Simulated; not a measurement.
**Ionisation potential and electron affinity of Si2WN4 (monolayer)**

Aim: where the band edges of Si2WN4 (monolayer) lie below the vacuum, level by level.

Main program and level: unnamed code; density functionals and G0W0, plane waves, PAW, Coulomb interaction cut off across the vacuum.

**1. Set-up**

The cell holds 7 atoms: 1 W, 4 N and 2 Si. Its edges and angles: a = 2.914 Å, b = 2.914 Å, c = 37.200 Å, α = 90.0°, β = 90.0°, γ = 120.0°. It derives from N4Si2W1. Vacuum lies along c.

The structure was relaxed with PBE. The runs that relaxed it are not among those shown. Spin-orbit coupling is left out unless a step names it. The Coulomb interaction is cut off across the vacuum.

**2. PBE, 9×9×1 mesh**

Levels along a band path, at the cheap level, show where the edges lie and whether the meshes to come will hold them.

This step: DFT, PBE, plane waves, PAW; PAW set soft_1.

The input, input.yaml:

```yaml
crystal:
  lattice:
    - [2.9139583244, 0.0, 0.0]
    - [-1.4569791622, 2.5235619345, 0.0]
    - [0.0, 0.0, 37.2]
  atoms:
    - { symbol: W, position: [0.0, 0.0, 0.5] }
    - { symbol: "N", position: [0.3333333333, 0.6666666667, 0.5337160717] }
    - { symbol: "N", position: [0.3333333333, 0.6666666667, 0.4662839283] }
    - { symbol: Si, position: [0.3333333333, 0.6666666667, 0.5806952339] }
    - { symbol: Si, position: [0.3333333333, 0.6666666667, 0.4193047661] }
    - { symbol: "N", position: [0.6666666667, 0.3333333333, 0.5942480184] }
    - { symbol: "N", position: [0.6666666667, 0.3333333333, 0.4057519816] }
  periodic: [true, true, false]
kpoints:
  mp_grid: { grid: [9, 9, 1] }
  band_path:
    path:
      - [0, 0, 0]
      - [0.5, 0, 0]
      - [0.3333333333333, 0.3333333333333, 0]
      - [0, 0, 0]
    npoints: 10
hamiltonian:
  xc: pbe
  pseudopotentials: { kind: paw, paw: { folder: soft_1 } }
scf:
  occupations: { method: fermi_dirac, width: 0.02 }
  n_extra_bands: 6
output:
  eigenvalues: true
  forces: true
  stress: true
  write_density: true
  write_potential: true
  elf: true
  volumetric_format: npy
```

Run with:

```sh
$ dft run input.yaml --threads 3 --pin off --max-ram 92160MiB --backend cuda --events-out ev --progress --plain --runs-dir out --devices 1 --max-vram 13GiB
```

Numbers of over 12 decimals in the logs are rounded to 6 here.

What it wrote:

```text
scf.n_extra_bands = 6 over 21 filled bands (N_el = 42.0): the run solves 27 bands
GPUs: using 1 of 1 available (devices: 1).
Engine: dft, x86_64-unknown-linux-gnu
Pseudopotentials: kind: paw
Pseudopotential: W, paw, valence charge 14, recommended cutoff 420 eV (normal), soft_1/W.paw
Pseudopotential: N, paw, valence charge 5, recommended cutoff 420 eV (normal), soft_1/N.paw
Pseudopotential: Si, paw, valence charge 4, recommended cutoff 420 eV (normal), soft_1/Si.paw
Functional definition: PBE
  parameter kappa = 0.804
  parameter beta = 0.066725
  exchange = pbe_x(kappa = kappa, mu = beta*pi^2/3)
  correlation = pbe_c(beta = beta)
device memory: the entry about to start is reckoned to put 2.0 GiB on a device that reports 56.0 GiB free (of which the cap on the GPU budget leaves the run 13.0 GiB)
GPU FFT provider: cuFFT
GPU libraries: cuBLAS 13.8.2, cuFFT 12.4.0, cuSOLVER 12.3.4
Crystal: 7 atoms, lattice volume = 273.552 Å³
Basis set: ecut = 420 eV, 5309 PW (Γ), exchange–correlation on 40×40×500 points (8 copies of the dense FFT grid, shifted against one another)
Bands: 27, of which v1, the nominal top of the filled ones, is band 21 counted from 1 (20 counted from 0)
Symmetry: 12 space group operations
Space group: P-6m2 (ITA 187), of the structure as read, at distance tolerance 6.5e-5 Å
k-points: 12 of 81 (time reversal used)
Non-local potential: W, projectors of the file, l = 0: 3, l = 1: 2, l = 2: 2, l = 3: 1
Non-local potential: N, projectors of the file, l = 0: 2, l = 1: 2, l = 2: 1
Non-local potential: Si, projectors of the file, l = 0: 2, l = 1: 2, l = 2: 1
PAW form: soft (Blöchl's): semilocal exchange-correlation on the pseudo side does not see the compensation charge
PAW one-centre angular grid: W, 590 points (default); XC on 64 Gauss nodes
PAW one-centre angular grid: N, 110 points (default); XC on 64 Gauss nodes
PAW one-centre angular grid: Si, 110 points (default); XC on 64 Gauss nodes
Initial density: superposition of atomic densities (neutral atoms: chi_scale 0, normalization atom)
Initial wavefunctions: pseudopotential atomic-orbital guess
GPU buffer pool allocated for 100000 grid points (all kernels)
GPU transforms: local potential and band sums: pruned to the plane-wave sphere, on 20×20×250
Functional: x = pbe(κ = 0.804, μ = 0.219515), c = pbe(β = 0.066725)
SCF iter   1: F=—  HF=-13207.504449 eV  |F-HF|=—  |Δ(HF+E_count)|=         —  Δρ=9.32e-2  dr2=2.64e1  ethr=3.10e-3  ⟨swp⟩=15.2  Hψ=2991  notcnv=0
preconditioner: auto → Resta (q_TF=auto, 1.996 Å⁻¹)  ε∞=2.0  [insulator: Δε(μ)=2.292 eV  Ē_g=13.297 eV  σ=0.020 eV  W_gap=1.00  n_scr=22 (ndim 8)  ℏωp=13.1 eV  f_vac=0.709  D(μ)=0.00/eV (n_scr^D=0)  ε∞_Penn≈2.0  vacuum switching on, ρ_ref=1.3e-2 e/Å³]
SCF iter   2: F=—  HF=-13201.128676 eV  |F-HF|=—  |Δ(HF+E_count)|=    6.38e0  Δρ=4.38e-2  dr2=6.16e0  ethr=3.10e-3  ⟨swp⟩=5.8  Hψ=1394  notcnv=0  defer=24
SCF iter   3: F=—  HF=-13200.148290 eV  |F-HF|=—  |Δ(HF+E_count)|=   9.80e-1  Δρ=1.71e-2  dr2=6.97e-1  ethr=3.10e-3  ⟨swp⟩=4.8  Hψ=889  notcnv=0  defer=24
SCF iter   4: F=—  HF=-13200.044949 eV  |F-HF|=—  |Δ(HF+E_count)|=   1.03e-1  Δρ=8.04e-3  dr2=9.77e-2  ethr=1.66e-3  ⟨swp⟩=4.8  Hψ=592  notcnv=0  defer=12
SCF iter   5: F=—  HF=-13200.053153 eV  |F-HF|=—  |Δ(HF+E_count)|=   8.20e-3  Δρ=1.71e-3  dr2=1.58e-2  ethr=2.33e-4  ⟨swp⟩=3.8  Hψ=757  notcnv=0  defer=12
SCF iter   6: F=—  HF=-13200.050926 eV  |F-HF|=—  |Δ(HF+E_count)|=   2.23e-3  Δρ=4.88e-4  dr2=1.01e-3  ethr=3.76e-5  ⟨swp⟩=4.9  Hψ=837  notcnv=0  defer=12
SCF iter   7: F=—  HF=-13200.050601 eV  |F-HF|=—  |Δ(HF+E_count)|=   3.25e-4  Δρ=1.55e-4  dr2=1.23e-4  ethr=2.41e-6  ⟨swp⟩=4.0  Hψ=767  notcnv=0  defer=12
SCF iter   8: F=—  HF=-13200.050626 eV  |F-HF|=—  |Δ(HF+E_count)|=   2.56e-5  Δρ=5.76e-5  dr2=8.99e-6  ethr=2.92e-7  ⟨swp⟩=3.4  Hψ=691  notcnv=0  defer=12
SCF iter   9: F=—  HF=-13200.050661 eV  |F-HF|=—  |Δ(HF+E_count)|=   3.51e-5  Δρ=1.94e-5  dr2=1.38e-6  ethr=2.14e-8  ⟨swp⟩=3.2  Hψ=746  notcnv=0  defer=12
SCF iter  10: F=-13200.050661 eV  HF=-13200.050661 eV  |F-HF|=3.17e-9  |Δ(HF+E_count)|=   2.15e-7  Δρ=1.84e-6  dr2=5.28e-9  ethr=2.38e-10  ⟨swp⟩=29.8  Hψ=5017  notcnv=0
SCF 1 converged in 10 iterations: F = -13200.050661 eV  dr2 = 5.28e-9
[...]
device memory: the entry about to start is reckoned to put 2.3 GiB on a device that reports 50.4 GiB free (of which the cap on the GPU budget leaves the run 13.0 GiB)
NSCF: frozen V_eff on 31 k-points, pencils in batches of 32, up to order 120
WARN: The output density's exchange-correlation potential varies sharply where the density is thin. Do not read a vacuum level from v_tot or v_xc, or from such a field of the output density. On a cell that repeats whose density bears no net charge and no dipole along the vacuum's axis use v_es (v_loc + v_h of the components); under efield.dipole_correction with no amplitude use v_es + v_field, which holds any externa [...]
SCF converged after 10 iterations
Free energy (F): -13200.050661 eV
Harris-Foulkes:  -13200.050661 eV  (|F-HF|=3.17e-9)
Internal energy: -13200.050661 eV  (E = F + TS)
E sigma→0 (E₀):  -13200.050661 eV
Fermi energy:    -4.095876 eV
--- Per-component energies (eV) ---
  E_band       = -858.682295
  E_kinetic    = 1034.301614
  E_local      = -146439.286522  (includes V_loc(G=0)·N_el)
  E_nonlocal   = 155.699204
  E_hartree    = 72635.530822
  E_xc         = -622.254325
  E_vxc        = -633.499107  (∫ρ·V_xc dr)
  E_paw        = -10113.680315  (= ΣΔE_a)
  E_vpaw       = -246.971149  (= ΣTr[D̂ρ^β])
  E_aug_tail   = 0.003757  (compensation charges beyond the density's cutoff)
  E_ewald      = 70149.635103
  E_smearing   = -0.000000  (= −TS)
  E_closure    = -0.000000  (closes the sum)
  Σ components = -13200.050661   (vs F -13200.050661, Δ=0.00e0)
--- Forces (eV/Å), atoms counted from 1 ---
  atom   1  W      0.00000000     0.00000000     0.00000000
  atom   2  N     -0.00000000    -0.00000000    -0.00097916
  atom   3  N     -0.00000000    -0.00000000     0.00097916
  atom   4  Si    -0.00000000    -0.00000000    -0.00134499
  atom   5  Si    -0.00000000    -0.00000000     0.00134499
  atom   6  N     -0.00000000     0.00000000     0.00268178
  atom   7  N     -0.00000000     0.00000000    -0.00268178
  max |Σ_I F_I| component: 4.95e-16 eV/Å
--- 2D stress c σ (N/m, compression-positive) ---
        0.022687      -0.000000       0.000000
        0.000000       0.022687       0.000000
        0.000000       0.000000       0.000000
  P = ½ c Tr σ = 0.0227 N/m
--- Band table (eV; the first three rows and the last of 12) ---
  k-point 0: bands = [... 17 lower, -7.8826, -7.8826, -7.7439, -5.1134, -2.2234, -2.2234, -1.5604, -1.5468, ... 2 higher]
  k-point 1: bands = [... 17 lower, -8.1521, -8.1180, -7.5678, -5.3796, -2.4401, -2.2165, -1.7345, -1.2029 (-1.2029°), ... 2 higher]
  k-point 2: bands = [... 17 lower, -8.6335, -8.5108, -7.6583, -6.1475, -2.2532, -2.1161, -1.5333, -0.4653, ... 2 higher]
  k-point 11: bands = [... 17 lower, -8.5114, -7.9058, -7.6158, -5.4169, -3.0645, -0.4997, -0.0416, 0.2027, ... 2 higher]
  ° read free of the cell's end (the report's vacuum.weakly_bound_levels)
```

The job ended after 7.8 s (1 × NVIDIA H100 80GB HBM3 (shared by 6 runs) with 3 threads of AMD EPYC 7R13 (Zen 3), shared host; peak memory 0.99 GiB).

This step gave:

| Property | Result |
| --- | --- |
| filled bands | 21 |
| gap | 2.049 eV |
| valence top at | Γ |
| conduction bottom at | K |
| least direct gap | 2.352 eV |
| cell height | 37.2 Å |
| thickness between outer atoms | 7.012 Å |
| ionisation potential (top face) | 5.113 eV |
| electron affinity (top face) | 3.065 eV |

The gap is indirect, with the least direct gap 0.30 eV higher.

Table of planar mean of the electrostatic potential energy by height above the sheet's middle:

height above the sheet's middle (Å), planar mean of the electrostatic potential energy (eV) and a bar from the least value:
```
       -7        0.0 ##############################
       -6        0.0 ##############################
       -5       -0.3 ##############################
       -4       -8.4 ###################
       -3      -20.1 ####
       -2       -5.7 #######################
       -1      -13.9 ############
        0      -23.6 
        1      -13.9 ############
        2       -5.7 #######################
        3      -20.1 ####
        4       -8.4 ###################
        5       -0.3 ##############################
        6        0.0 ##############################
        7        0.0 ##############################
```

**3. HSE06, 9×9×1 mesh**

HSE06 mixes in a quarter of exact exchange at short range. Exchange couples all pairs of k points, which makes a full band path dear, so levels are read on the mesh and at chosen points.

This step: DFT, HSE06, plane waves, PAW; PAW set soft_1.

input.yaml, as its differences from that of step 2:

```diff
@@ -17,21 +17,12 @@
   band_path:
-    path:
-      - [0, 0, 0]
-      - [0.5, 0, 0]
-      - [0.3333333333333, 0.3333333333333, 0]
-      - [0, 0, 0]
-    npoints: 10
+    path: [[0.0, 0.0, 0.0], [0.5, 0.0, 0.0], [0.3333333333, 0.3333333333, 0.0]]
+    npoints: 1
 hamiltonian:
-  xc: pbe
+  xc: hse06
   pseudopotentials: { kind: paw, paw: { folder: soft_1 } }
 scf:
-  occupations: { method: fermi_dirac, width: 0.02 }
+  occupations: { method: fixed }
   n_extra_bands: 6
+  convergence: { dr2_threshold: 1.0e-10 }
 output:
   eigenvalues: true
-  forces: true
-  stress: true
-  write_density: true
-  write_potential: true
-  elf: true
-  volumetric_format: npy
```

What it wrote:

```text
[...]
GPUs: using 1 of 1 available (devices: 1).
[...]
davidson cushion auto → on  (no smearing: the cushion is to keep the highest requested band from converging to the state above it; pin scf.eigensolver.cushion to override)
[...]
GPU FFT provider: cuFFT
GPU libraries: cuBLAS 13.8.2, cuFFT 12.4.0, cuSOLVER 12.3.4
Crystal: 7 atoms, lattice volume = 273.552 Å³
Basis set: ecut = 420 eV, 5309 PW (Γ)
Bands: 27, of which v1, the nominal top of the filled ones, is band 21 counted from 1 (20 counted from 0)
Symmetry: 12 space group operations
[...]
k-points: 12 of 81 (time reversal used)
[...]
GPU buffer pool allocated for 100000 grid points (all kernels)
[...]
iter 1 solved again at ethr=6.46e-2 eV; its pass at ethr=1.00e-1 eV (dr2=2.71e1 eV) is discarded
[...]
NSCF: frozen V_eff on 3 k-points
hybrid SCF converged: 2 outer / 13 inner (+9 warm-up), last move |dexx| = 7.46e-7 eV, tail = 1.06e-8 eV
Stability not checked: this state was not tested for a lower state beside it, because the functional holds exact exchange (a hybrid, or Hartree-Fock), whose exchange loop this test does not read (fock_operator; see scf.lower_state_search)
Free energy (F): -13201.782618 eV
Frozen-core exchange: fock
[...]
Internal energy: -13201.782618 eV  (E = F + TS)
E sigma→0 (E₀):  -13201.782618 eV
Fermi energy:    -5.602415 eV
[...]
--- Band table (eV; the first three rows and the last of 12) ---
  k-point 0: bands = [... 17 lower, -8.7445, -8.7445, -8.6881, -5.6024, -1.8964, -1.8964, -1.0617, -1.0617, ... 2 higher]
  k-point 1: bands = [... 17 lower, -9.0764, -9.0041, -8.4989, -5.9241, -2.1026, -1.8945, -1.2570, -0.6854, ... 2 higher]
  k-point 2: bands = [... 17 lower, -9.5768, -9.4853, -8.6128, -6.7707, -1.9289, -1.7933, -1.0374, 0.1245, ... 2 higher]
  k-point 11: bands = [... 17 lower, -9.5138, -8.9514, -8.6129, -5.9029, -2.9943, 0.0267, 0.5430, 0.8180, ... 2 higher]
  the weakly bound empty levels are not read free of the cell's end (exact_exchange)
```

The job ended after 27 s (1 × NVIDIA H100 80GB HBM3 (shared by 6 runs) with 3 threads; peak memory 1.8 GiB; 36 s of CPU time).

Numbers from this step:

* gap: 2.608 eV
* valence top at: Γ
* conduction bottom at: K
* least direct gap: 2.909 eV
* cell height: 37.2 Å
* thickness between outer atoms: 7.012 Å
* ionisation potential (top face): 5.603 eV
* electron affinity (top face): 2.994 eV
* exact-exchange fraction: 0.25

The gap stands +0.56 eV against PBE.

**4. PBE0, 9×9×1 mesh**

PBE0 differs from HSE06 by long-range exchange, so the pair shows what that tail is worth.

This step: DFT, PBE0, plane waves, PAW; PAW set soft_1.

input.yaml, as its differences from that of step 3:

```diff
@@ -20,3 +20,3 @@
 hamiltonian:
-  xc: hse06
+  xc: pbe0
   pseudopotentials: { kind: paw, paw: { folder: soft_1 } }
@@ -25,4 +25,7 @@
   n_extra_bands: 6
-  convergence: { dr2_threshold: 1.0e-10 }
 output:
   eigenvalues: true
+  write_density: true
+  write_potential: true
+  elf: true
+  volumetric_format: npy
```

What it wrote:

```text
[...]
GPUs: using 1 of 1 available (devices: 1).
[...]
GPU FFT provider: cuFFT
GPU libraries: cuBLAS 13.8.2, cuFFT 12.4.0, cuSOLVER 12.3.4
Crystal: 7 atoms, lattice volume = 273.552 Å³
Basis set: ecut = 420 eV, 5309 PW (Γ)
Bands: 27, of which v1, the nominal top of the filled ones, is band 21 counted from 1 (20 counted from 0)
Symmetry: 12 space group operations
[...]
k-points: 12 of 81 (time reversal used)
[...]
k-point 0: bands = [... 17 lower, -9.1314, -9.1314, -9.0867, -5.9577, -1.5383, -1.5383, -0.7172, -0.6911, ... 2 higher]
  k-point 1: bands = [... 17 lower, -9.4703, -9.3946, -8.8933, -6.2895, -1.7478, -1.5351, -0.8937, -0.3109, ... 2 higher]
  k-point 2: bands = [... 17 lower, -9.9751, -9.8874, -9.0097, -7.1551, -1.5669, -1.4313, -0.6685, 0.5052, ... 2 higher]
  k-point 11: bands = [... 17 lower, -9.9188, -9.3563, -9.0121, -6.2443, -2.6803, 0.4058, 0.9212, 1.2002, ... 2 higher]
  the weakly bound empty levels are not read free of the cell's end (exact_exchange)
[key lines of the parts left out:]
Free energy (F): -13199.920325 eV
Fermi energy:    -5.957715 eV
```

The job ended after 26 s (1 × NVIDIA H100 80GB HBM3 (shared by 6 runs) with 3 threads; peak memory 1.8 GiB; 39 s of CPU time).

Numbers from this step:

```
gap                             : 3.277 eV
valence top at                  : Γ
conduction bottom at            : K
least direct gap                : 3.564 eV
ionisation potential (top face) : 5.958 eV
electron affinity (top face)    : 2.680 eV
```

The gap stands +1.23 eV against PBE.

**5. G0W0@PBE, 87 bands, 9×9×1 mesh**

G0W0 replaces the xc potential by the self-energy, built once from these orbitals. Only a window of levels is corrected, while the sums run over the empty bands that the input names. This step takes PAW set soft_1 files.

This step: G0W0 on PBE, plane waves, PAW; PAW set soft_1.

input.yaml, as its differences from that of step 4:

```diff
@@ -16,7 +16,4 @@
   mp_grid: { grid: [9, 9, 1] }
-  band_path:
-    path: [[0.0, 0.0, 0.0], [0.5, 0.0, 0.0], [0.3333333333, 0.3333333333, 0.0]]
-    npoints: 1
 hamiltonian:
-  xc: pbe0
+  xc: pbe
   pseudopotentials: { kind: paw, paw: { folder: soft_1 } }
@@ -24,8 +21,7 @@
   occupations: { method: fixed }
-  n_extra_bands: 6
-output:
-  eigenvalues: true
-  write_density: true
-  write_potential: true
-  elf: true
-  volumetric_format: npy
+gw:
+  n_empty_bands: 66
+  ecut_chi: 22.5
+  qp_bands: [v2, c2]
+  qp_kpoints: band_edges
+  screening: { model: contour_deformation }
```

What it wrote:

```text
GPUs: using 1 of 1 available (devices: 1).
[...]
GPU FFT provider: cuFFT
GPU libraries: cuBLAS 13.8.2, cuFFT 12.4.0, cuSOLVER 12.3.4
Crystal: 7 atoms, lattice volume = 273.552 Å³
Basis set: ecut = 420 eV, 5309 PW (Γ)
Bands: 28, of which v1, the nominal top of the filled ones, is band 21 counted from 1 (20 counted from 0)
Symmetry: 12 space group operations
[...]
k-points: 12 of 81 (time reversal used)
[...]
1    23     -2.2165   -15.3117    -3.1211   -20.0420  0.7875    -0.5424    -0.6072  root
[...]
11    20     -7.6157   -21.1361     3.6453   -17.1059  0.7821    -8.0034    -8.0006  root
    11    21     -5.4169   -20.6476     1.6903   -19.5198  0.7936    -4.8578    -4.8545  root
    11    22     -3.0645   -16.7697    -2.5135   -20.7773  0.7920    -1.5264    -1.5704  root
    11    23     -0.4997   -15.2363    -4.2329   -21.0490  0.7668     1.1689     1.0800  root
[key lines of the parts left out:]
SCF converged after 10 iterations
Free energy (F): -13200.050639 eV
Fermi energy:    -5.113428 eV
```

It took 12 s on 1 × NVIDIA H100 80GB HBM3 (shared by 6 runs) with 3 threads; peak memory 1.2 GiB; 17 s of CPU time.

This step gave:

```yaml
bands_summed: 87
plane_waves_in_the_screening_matrix: 29
g0w0_gap_on_the_mesh: 3.055 eV
k_of_the_valence_top: 0, 0, 0
k_of_the_conduction_bottom: 0.3333, 0.3333, 0
starting_gap_on_the_mesh: 2.049 eV
least_direct_g0w0_gap_on_the_computed_points: 3.284 eV
```

The gap on the mesh goes from 2.05 eV to 3.06 eV, a correction of +1.01 eV. Between the two edge states, bare exchange in place of the xc potential would open the gap by 5.13 eV, and correlation takes back 4.13 eV.

**6. G0W0@PBE, 208 bands, 9×9×1 mesh**

Another rung: the empty bands reach about as high as the screening cutoff, so the two stay in balance.

input.yaml, as its differences from that of step 5:

```diff
@@ -22,4 +22,4 @@
 gw:
-  n_empty_bands: 66
-  ecut_chi: 22.5
+  n_empty_bands: 187
+  ecut_chi: 45.0
   qp_bands: [v2, c2]
```

What it wrote:

```text
GPUs: using 1 of 1 available (devices: 1).
[...]
GPU FFT provider: cuFFT
GPU libraries: cuBLAS 13.8.2, cuFFT 12.4.0, cuSOLVER 12.3.4
Crystal: 7 atoms, lattice volume = 273.552 Å³
Basis set: ecut = 420 eV, 5309 PW (Γ)
Bands: 28, of which v1, the nominal top of the filled ones, is band 21 counted from 1 (20 counted from 0)
Symmetry: 12 space group operations
[...]
k-points: 12 of 81 (time reversal used)
[...]
1    23     -2.2165   -15.3117    -3.4726   -20.0420  0.7742    -0.9262    -0.9589  root
[...]
11    20     -7.6157   -21.1361     3.5797   -17.1059  0.7680    -8.0699    -8.0662  root
    11    21     -5.4169   -20.6476     1.3385   -19.5198  0.7811    -5.2068    -5.2063  root
    11    22     -3.0645   -16.7697    -2.9264   -20.7773  0.7816    -1.9648    -1.9833  root
    11    23     -0.4997   -15.2363    -4.6240   -21.0490  0.7567     0.7348     0.6889  root
[key lines of the parts left out:]
SCF converged after 10 iterations
Free energy (F): -13200.050639 eV
Fermi energy:    -5.113428 eV
```

The job ended after 27 s (1 × NVIDIA H100 80GB HBM3 (shared by 6 runs) with 3 threads; peak memory 1.4 GiB; 47 s of CPU time).

This step gave:

```
bands summed                                 : 208
plane waves in the screening matrix          : 215
G0W0 gap on the mesh                         : 2.977 eV
k of the valence top                         : 0, 0, 0
k of the conduction bottom                   : 0.3333, 0.3333, 0
starting gap on the mesh                     : 2.049 eV
least direct G0W0 gap on the computed points : 3.223 eV
```

Against the run with 9×9×1 mesh, 66 empty bands, screening to 22.5 eV, PAW set soft_1 files, the gap moves by −0.08 eV.

(Part 1 of 2 ends here.)

[Paths, hosts, dates, memory and timing lines, banners, echoed tables and standing remarks are left out of the program output.]

[Logs are printed without paths, hosts, clocks, repeated set-up lines and the standing remarks that a program may print on its own settings, such as how far it seeks lower states.]

[Runs of the session that timed out or met a known fault of the program may be left out.]

[Cells called generated may have been cut or substituted from an entry of the Crystallography Open Database or the Materials Project.]

[Hosts, paths, dates, database ids (printed as entryN), source tags and the programs' standing remarks are cut or masked in the printed files.]
